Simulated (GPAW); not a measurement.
**A Sn chain with a Zn atom on top of one atom: transmission at several levels**

The cell holds 12 atoms: 11 Sn and 1 Zn. Its edges and angles: a = 9.000 Å, b = 9.000 Å, c = 30.250 Å, α = 90.0°, β = 90.0°, γ = 90.0°. Regions: left lead, 5 atoms (5 Sn); channel, 2 atoms (1 Sn and 1 Zn); right lead, 5 atoms (5 Sn). Vacuum lies along a and b. The structure is stacked along c, and the current runs across the ab planes.

```yaml
method: GPAW LCAO, PAW setups; Landauer transmission from Green's functions with principal layers (ASE), zero bias (and 1 further level or step)
program: GPAW 26.7.0
settings_of_one_run: DZP basis, PBE, grid spacing 0.2 Å, smearing width 0.1 eV, energies (-2, 2, 0.05) eV, broadening 0.0001 eV, 1×1×3 SCF mesh, 14 k-points along the leads, period 8.25 Å, temperature 300 K, bias (0.1, 0.2, 0.5, 1, 1.5, 2) V
cost: 6 runs, 7.6 min in all on 1 thread of Arm Neoverse N1, shared host (the runs of this entry)
notes: The geometry was built from estimated bond lengths and not relaxed, so the numbers describe this model structure. Spin-orbit coupling is left out, which matters for the heavy atoms here. The currents use the zero-bias T(E) throughout, which holds only while the bias is small against the distance to the nearest feature.
conductance: 1.97 G₀
transmission_at_the_fermi_level_mean_of_the_spins: 1.96
thermopower: about 0 (under 1.5 μV/K)
```

In the dzp basis the junction conducts 1.97 G₀ at 300 K, with T = 1.96 a spin at the Fermi level; the sz basis reaches that conductance within 10 %. At the Fermi level two eigenchannels carry the current (1.00 and 0.96).

[Logs are printed without paths, hosts, clocks, repeated set-up lines and the standing remarks that a program may print on its own settings, such as how far it seeks lower states.]

[Hosts, paths, dates, database ids (printed as entryN), source tags and the programs' standing remarks are cut or masked in the printed files.]
